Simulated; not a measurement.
# From PBE to G0W0: SnSe2/SnSe2 (1T multilayer), part 2 of 2

How far does one-shot GW move the PBE gap of SnSe2/SnSe2 (1T multilayer)?

PBE, then G0W0 on it, plane waves, PAW. Known limits of the many-body steps: not at the basis limit; coarse mesh for a sheet; no spin-orbit coupling.

So far. Step 3 (Bands along the symmetry lines): The gap is indirect, with the least direct gap 0.27 eV higher.

**4. G0W0 on the 6×6×1 mesh**

Now the one-shot GW correction: screening in the RPA, then the self-energy of the levels asked for. This step takes PAW set soft_1 files.

This step: G0W0 on PBE, plane waves, PAW; PAW set soft_1.

input.yaml

```yaml
crystal:
  lattice:
    - [3.8393244952, 0.0, 0.0]
    - [-1.9196622476, 3.3249525462, 0.0]
    - [0.0, 0.0, 41.5]
  atoms:
    - { symbol: Sn, position: [0.0, 0.0, 0.4280748414] }
    - { symbol: Se, position: [0.3333333333, 0.6666666667, 0.4664791567] }
    - { symbol: Se, position: [0.6666666667, 0.3333333333, 0.3896829254] }
    - { symbol: Sn, position: [0.0, 0.0, 0.5719251586] }
    - { symbol: Se, position: [0.3333333333, 0.6666666667, 0.6103170746] }
    - { symbol: Se, position: [0.6666666667, 0.3333333333, 0.5335208433] }
  periodic: [true, true, false]
kpoints:
  mp_grid: { grid: [6, 6, 1] }
hamiltonian:
  xc: pbe
  pseudopotentials: { kind: paw, paw: { folder: soft_1 } }
scf:
  occupations: { method: fixed }
  convergence: { dr2_threshold: 1.0e-10 }
gw:
  n_empty_bands: 704
  ecut_chi: 70.0
  qp_bands: [v2, c2]
  qp_kpoints: band_edges
  screening: { model: contour_deformation }
```

Command:

```bash
dft run input.yaml --threads 3 --pin off --max-ram 92160MiB --backend cuda --events-out ev --progress --plain --runs-dir out --devices 1 --max-vram 13GiB
```

Numbers of over 12 decimals in the logs are rounded to 6 here.

What it wrote:

```text
GPUs: using 1 of 1 available (devices: 1).
[...]
GPU FFT provider: cuFFT
GPU libraries: cuBLAS 13.8.2, cuFFT 12.4.0, cuSOLVER 12.3.4
Crystal: 6 atoms, lattice volume = 529.771 Å³
Basis set: ecut = 420 eV, 10339 PW (Γ)
Bands: 56, of which v1, the nominal top of the filled ones, is band 46 counted from 1 (45 counted from 0)
Symmetry: 12 space group operations
[...]
k-points: 7 of 36
[...]
GPU buffer pool allocated for 209952 grid points (all kernels)
[...]
SCF iter  13: F=-33926.883043 eV  HF=-33926.883043 eV  |F-HF|=5.09e-11  |Δ(HF+E_count)|=  7.28e-12  Δρ=5.02e-8  dr2=6.11e-11  ethr=1.00e-12  ⟨swp⟩=22.1  Hψ=2462  notcnv=0
SCF 1 converged in 13 iterations: F = -33926.883043 eV  dr2 = 6.11e-11
[...]
the band table was solved once the SCF had ended and its energy, with any forces and stress, was formed, with the checks that follow a solve (2002 applications of the Hamiltonian). They found nothing against the state; the energy, forces and stress were not computed again (output.eigenvalues in the input reference)
[...]
G₀W₀ screening: q 1/7
[... further progress lines ...]
SCF converged after 13 iterations
Free energy (F): -33926.883043 eV
[...]
Internal energy: -33926.883043 eV  (E = F + TS)
E sigma→0 (E₀):  -33926.883043 eV
Fermi energy:    -5.942849 eV
[...]
--- Band table (eV; the first three rows and the last of 7) ---
  k-point 0: bands = [... 42 lower, -6.1672, -6.1672, -6.0452, -6.0452, -4.6881, -3.7969, -2.9251, -2.8126, ... 6 higher]
  k-point 1: bands = [... 42 lower, -7.0865, -6.2044, -6.1462, -5.9428, -3.9454, -3.6410, -2.2192, -1.8517, ... 6 higher]
  k-point 2: bands = [... 42 lower, -6.9738, -6.4544, -6.3968, -6.1032, -4.8549, -4.4766, -1.9288, -1.6809, ... 6 higher]
  k-point 6: bands = [... 42 lower, -7.2703, -7.2703, -6.4693, -6.4693, -4.6051, -3.8526, -1.1435, -1.1435, ... 6 higher]
  ° read free of the cell's end (the report's vacuum.weakly_bound_levels)
--- G₀W₀: contour deformation, 7 samples at zero and on the imaginary axis and 2 off it, 36 q-points, 704 empty bands' worth ---
  eigenvalues of the whole cell's RPA ε∞ on this k-mesh (on a slab, of 1 + 4πα/V) = 1.2547, 4.6663, 4.6663; static W/v taken at q = 0 is 0.383003
  gw.qp_kpoints: band_edges: 7 of 7 stored k-points solved, in 1 pass; an edge of the gap read off the rows below is read off those points alone
    ik  band        ε_KS         Σx   Σc(E_QP)       V_xc       Z   E_QP_lin       E_QP  E_QP is
     0    45     -6.0452   -17.4884     1.6329   -15.5373  0.7121    -6.3676    -6.3633  root
     0    46     -6.0452   -17.4884     1.6329   -15.5373  0.7121    -6.3676    -6.3633  root
     0    47     -4.6881   -11.7018    -2.7140   -14.8142  0.7514    -4.2851    -4.2898  root
     0    48     -3.7969   -11.7795    -3.0343   -15.2730  0.7367    -3.3289    -3.3376  root
     1    45     -6.1462   -17.3951     1.7404   -15.3204  0.7077    -6.4853    -6.4804  root
     1    46     -5.9428   -17.5066     1.6312   -15.5547  0.7139    -6.2676    -6.2636  root
     1    47     -3.9454   -11.7360    -3.0585   -15.2369  0.7261    -3.4961    -3.5030  root
     1    48     -3.6410   -12.0205    -3.1983   -15.6942  0.7191    -3.1574    -3.1657  root
     2    45     -6.3968   -17.2604     1.8624   -15.0437  0.7003    -6.7580    -6.7510  root
     2    46     -6.1032   -17.4293     1.7086   -15.3834  0.7101    -6.4455    -6.4405  root
     2    47     -4.8549   -11.2212    -2.7550   -14.3335  0.7374    -4.4935    -4.4977  root
     2    48     -4.4766   -10.8120    -3.0556   -14.2512  0.7345    -4.0873    -4.0931  root
     3    45     -6.5321   -17.2215     1.9267   -14.9332  0.6943    -6.8999    -6.8936  root
     3    46     -6.2106   -17.3979     1.7539   -15.2990  0.7074    -6.5612    -6.5555  root
     3    47     -5.2756   -10.9508    -2.6730   -13.9534  0.7398    -4.9431    -4.9460  root
     3    48     -4.9297   -11.3045    -2.6740   -14.3058  0.7379    -4.5992    -4.6025  root
     4    45     -6.5692   -16.9317     2.0065   -14.5325  0.6991    -6.9708    -6.9620  root
     4    46     -6.0492   -17.2985     1.7422   -15.2094  0.7122    -6.4011    -6.3960  root
     4    47     -3.8899   -11.7212    -3.1882   -15.3622  0.7163    -3.4271    -3.4372  root
     4    48     -3.8587   -12.0665    -3.1075   -15.6317  0.7150    -3.3941    -3.4011  root
     5    45     -6.5442   -16.7834     1.8252   -14.6028  0.6993    -6.9064    -6.8997  root
     5    46     -6.3785   -17.1719     1.9364   -14.8545  0.7034    -6.7671    -6.7594  root
     5    47     -4.4363   -11.5648    -2.8695   -14.8301  0.7283    -4.0342    -4.0405  root
     5    48     -4.2271   -11.5857    -3.0254   -15.0328  0.7217    -3.7994    -3.8054  root
     6    45     -6.4693   -17.0475     1.9200   -14.7540  0.7002    -6.8502    -6.8427  root
     6    46     -6.4693   -17.0475     1.9200   -14.7540  0.7002    -6.8502    -6.8427  root
     6    47     -4.6051   -10.8723    -2.9119   -14.1638  0.7332    -4.2206    -4.2256  root
     6    48     -3.8526   -11.4821    -3.3289   -15.2713  0.7087    -3.3804    -3.3923  root
```

Run time: 59 s. Hardware: 1 × NVIDIA H100 80GB HBM3 (shared by 6 runs) with 3 threads of AMD EPYC 7R13 (Zen 3), shared host; peak memory 2.8 GiB; 91 s of CPU time.

This step gave:

```
bands summed                                 : 750
plane waves in the screening matrix          : 747
q-points in the mesh                         : 36
G0W0 gap on the mesh                         : 1.318 eV
k of the valence top                         : 0, 0.1667, 0
k of the conduction bottom                   : 0, -0.5, 0
starting gap on the mesh                     : 0.6673 eV
Z at the valence top                         : 0.7139
Z at the conduction bottom                   : 0.7398
least direct G0W0 gap on the computed points : 1.609 eV
```

The gap on the mesh goes from 0.67 eV to 1.32 eV, a correction of +0.65 eV. Between the two edge states, bare exchange in place of the xc potential would open the gap by 4.95 eV, and correlation takes back 4.30 eV.

Limits: finite bands, cutoff and mesh; coarse mesh for a sheet; no spin-orbit coupling. v1 is the top filled band, c1 the lowest empty one. The levels before and after the correction (eV, zero at the valence-band top of each column):

```tsv
	conduction bottom	valence top
Kohn-Sham	0.67	0.00
G0W0	1.32	0.00
```

```tsv
	level	occupation	energy (eV)
Kohn-Sham	(0 0.167 0) v2	2	-0.203
Kohn-Sham	(0 0.167 0) v1	2	0.000
Kohn-Sham	(0 0.167 0) c1	0	1.997
Kohn-Sham	(0 0.167 0) c2	0	2.302
Kohn-Sham	(0 -0.5 0) v2	2	-0.589
Kohn-Sham	(0 -0.5 0) v1	2	-0.268
Kohn-Sham	(0 -0.5 0) c1	0	0.667
Kohn-Sham	(0 -0.5 0) c2	0	1.013
G0W0	(0 0.167 0) v2	2	-0.217
G0W0	(0 0.167 0) v1	2	0.000
G0W0	(0 0.167 0) c1	0	2.761
G0W0	(0 0.167 0) c2	0	3.098
G0W0	(0 -0.5 0) v2	2	-0.630
G0W0	(0 -0.5 0) v1	2	-0.292
G0W0	(0 -0.5 0) c1	0	1.318
G0W0	(0 -0.5 0) c2	0	1.661
```

How the two edges are built up, in eV (the quasiparticle level is the starting level plus Σx plus Σc less Vxc):

```tsv
run	edge	start	Σx	Σc	Vxc	Z	QP
G0W0	valence top	-5.94	-17.51	1.63	-15.55	0.71	-6.26
G0W0	conduction bottom	-5.28	-10.95	-2.67	-13.95	0.74	-4.95
```

**5. Spin-orbit coupling**

The many-body steps leave out spin-orbit coupling, so its effect is taken from a two-component run, with twice the bands.

This step: DFT, PBE with spin-orbit coupling, plane waves, PAW; PAW set soft_1.

Changes to input.yaml since step 4:

```diff
@@ -15,13 +15,21 @@
   mp_grid: { grid: [6, 6, 1] }
+  band_path:
+    path:
+      - [0.0, 0.0, 0.0]
+      - [0.5, 0.0, 0.0]
+      - [0.3333333333, 0.3333333333, 0.0]
+      - [0.15, 0.0, 0.0]
+    npoints: 1
 hamiltonian:
   xc: pbe
-  pseudopotentials: { kind: paw, paw: { folder: soft_1 } }
+  pseudopotentials: { kind: paw_fr, paw: { folder: soft_1 } }
 scf:
-  occupations: { method: fixed }
-  convergence: { dr2_threshold: 1.0e-10 }
-gw:
-  n_empty_bands: 704
-  ecut_chi: 70.0
-  qp_bands: [v2, c2]
-  qp_kpoints: band_edges
-  screening: { model: contour_deformation }
+  occupations: { method: fermi_dirac, width: 0.02 }
+  n_extra_bands: 12
+magnetization:
+  noncollinear: true
+  spin_orbit: true
+output:
+  eigenvalues: true
+  forces: true
+  stress: true
```

What it wrote:

```text
[...]
GPUs: using 1 of 1 available (devices: 1).
[...]
non-collinear run that drives no moment, with spin-orbit: no starting moment large enough to seed its density (crystal.atoms[].spin), no starting occupations that ask for one, no magnetisation constraint and no magnetic field, so the semilocal B_xc is pinned to zero
[...]
GPU FFT provider: cuFFT
GPU libraries: cuBLAS 13.8.2, cuFFT 12.4.0, cuSOLVER 12.3.4
Crystal: 6 atoms, lattice volume = 529.771 Å³
Basis set: ecut = 420 eV, 10339 PW (Γ), exchange–correlation on 54×54×576 points (8 copies of the dense FFT grid, shifted against one another)
Bands: 104, of which v1, the nominal top of the filled ones, is band 92 counted from 1 (91 counted from 0)
Symmetry: 12 space group operations + 12 with time reversal
[...]
k-points: 7 of 36
Projection manifold: j_resolved (fully-relativistic pseudo-atomic orbitals)
[...]
GPU buffer pool allocated for 209952 grid points (all kernels)
[...]
SCF iter   1: F=—  HF=-33932.350813 eV  |F-HF|=—  |Δ(HF+E_count)|=         —  Δρ=1.59e-2  dr2=2.00e0  dr2_m=0.00e0 (ungated)  ethr=2.19e-3  |M|=0.00e0 ∫|m|=0.00e0 μB  |m|>n=0.0e0 m-floor=0.0e0 τ_xc=0.0e0  β_m=0.30  ⟨swp⟩=1.6  Hψ=2555  notcnv=0
[...]
spin=Noncollinear: Resta preconditioning applied to the charge; magnetization (m_x, m_y, m_z) channels mix plain (no charge-response kernel on spin).
[...]
site 0: m = (+0.0000, +0.0000, +0.0000) μB, |m| = 0.0000 μB  (R = 1.13 Å)
  site 1: m = (+0.0000, +0.0000, +0.0000) μB, |m| = 0.0000 μB  (R = 1.13 Å)
  site 2: m = (+0.0000, +0.0000, +0.0000) μB, |m| = 0.0000 μB  (R = 1.13 Å)
  site 3: m = (+0.0000, +0.0000, +0.0000) μB, |m| = 0.0000 μB  (R = 1.13 Å)
  site 4: m = (+0.0000, +0.0000, +0.0000) μB, |m| = 0.0000 μB  (R = 1.13 Å)
  site 5: m = (+0.0000, +0.0000, +0.0000) μB, |m| = 0.0000 μB  (R = 1.13 Å)
Free energy (F): -33931.829095 eV
[...]
Internal energy: -33931.829095 eV  (E = F + TS)
E sigma→0 (E₀):  -33931.829095 eV
Entropy (-TS):   -0.000000 eV (-0.000 meV/atom)
Fermi energy:    -5.573070 eV
[...]
--- Forces (eV/Å), atoms counted from 1 ---
  atom   1  Sn     0.00000000     0.00000000    -0.06751924
  atom   2  Se    -0.00000000     0.00000000    -0.02095365
  atom   3  Se     0.00000000    -0.00000000    -0.10094540
  atom   4  Sn     0.00000000    -0.00000000     0.06751924
  atom   5  Se     0.00000000     0.00000000     0.10094540
  atom   6  Se    -0.00000000    -0.00000000     0.02095365
  max |Σ_I F_I| component: 3.47e-18 eV/Å
--- 2D stress c σ (N/m, compression-positive) ---
        2.420846      -0.000000       0.000000
        0.000000       2.420846       0.000000
        0.000000       0.000000       0.000000
  P = ½ c Tr σ = 2.4208 N/m
--- Band table (eV; the first three rows and the last of 7) ---
  k-point 0: bands = [... 88 lower, -6.0291, -6.0291, -5.9078, -5.9078, -4.6700, -4.6700, -3.7816, -3.7816, ... 8 higher]
  k-point 1: bands = [... 88 lower, -6.1283, -6.1283, -5.9054, -5.9054, -3.9412, -3.9412, -3.6338, -3.6338, ... 8 higher]
  k-point 2: bands = [... 88 lower, -6.3644, -6.3644, -6.0736, -6.0736, -4.8424, -4.8424, -4.4657, -4.4657, ... 8 higher]
  k-point 6: bands = [... 88 lower, -6.5090, -6.5090, -6.4266, -6.4266, -4.5984, -4.5984, -3.8461, -3.8461, ... 8 higher]
[key lines of the parts left out:]
SCF converged after 10 iterations
Magnetization: |M| = 0.0000 μB,  M = (+0.0000, +0.0000, +0.0000) μB
```

Run time: 10 s. Hardware: 1 × NVIDIA H100 80GB HBM3 (shared by 6 runs) with 3 threads; peak memory 1.3 GiB.

Numbers from this step:

| Property | Result |
| --- | --- |
| gap | 0.6474 eV |
| valence top at | k = (0.150, 0.000, 0.000) |
| conduction bottom at | M |
| least direct gap | 0.9423 eV |
| cell height | 41.5 Å |
| thickness between outer atoms | 9.156 Å |
| ionisation potential (top face) | 5.905 eV |
| electron affinity (top face) | 5.257 eV |

The gap stands −0.02 eV against PBE.

With spin-orbit coupling the PBE gap goes from 0.664 eV to 0.647 eV, a change of −0.017 eV, read at the same corners and edge points and on the mesh. Added to the G0W0 gap, 1.314 eV (1.318 eV on the mesh, less 0.003 eV for edges off it), it gives 1.298 eV.

**6. Summary of results**

```
PBE gap                    : 0.66 eV, indirect
G0W0 gap on the mesh       : 1.32 eV, from k = (0.000, 0.167, 0.000) to k = (0.000, -0.500, 0.000)
with the spin-orbit change : 1.30 eV
GW settings                : 6×6×1 mesh, 704 empty bands, screening to 70 eV, PAW set soft_1 files
known limits               : not at the basis limit; coarse mesh for a sheet
```

In words: The correction moves the gap on the mesh from 0.67 eV to 1.32 eV (+0.65 eV): the valence edge shifts by −0.32 eV and the conduction edge by +0.33 eV on the run's own scale; in a sheet such absolute shifts are far from their band limit. Z is 0.71 and 0.74 at the edges, as usual for well-defined quasiparticles. The GW step took 59 s, about 4.9 times the 12 s of the PBE step. The run is at finite bands, cutoff and mesh; with a second rung (327 bands and 38 eV gave 1.29 eV, 750 bands and 70 eV 1.32 eV), a line in one over the bands estimates the limit at 1.34 eV on this mesh. The mesh in the plane is coarse for a sheet; gap and any exciton binding can still move on denser ones.

[Paths, hosts, dates, memory and timing lines, banners, echoed tables and standing remarks are left out of the program output.]

[Logs are printed without paths, hosts, clocks, repeated set-up lines and the standing remarks that a program may print on its own settings, such as how far it seeks lower states.]

[Runs of the session that timed out or met a known fault of the program may be left out.]

[Cells called generated may have been cut or substituted from an entry of the Crystallography Open Database or the Materials Project.]

[Hosts, paths, dates, database ids (printed as entryN), source tags and the programs' standing remarks are cut or masked in the printed files.]
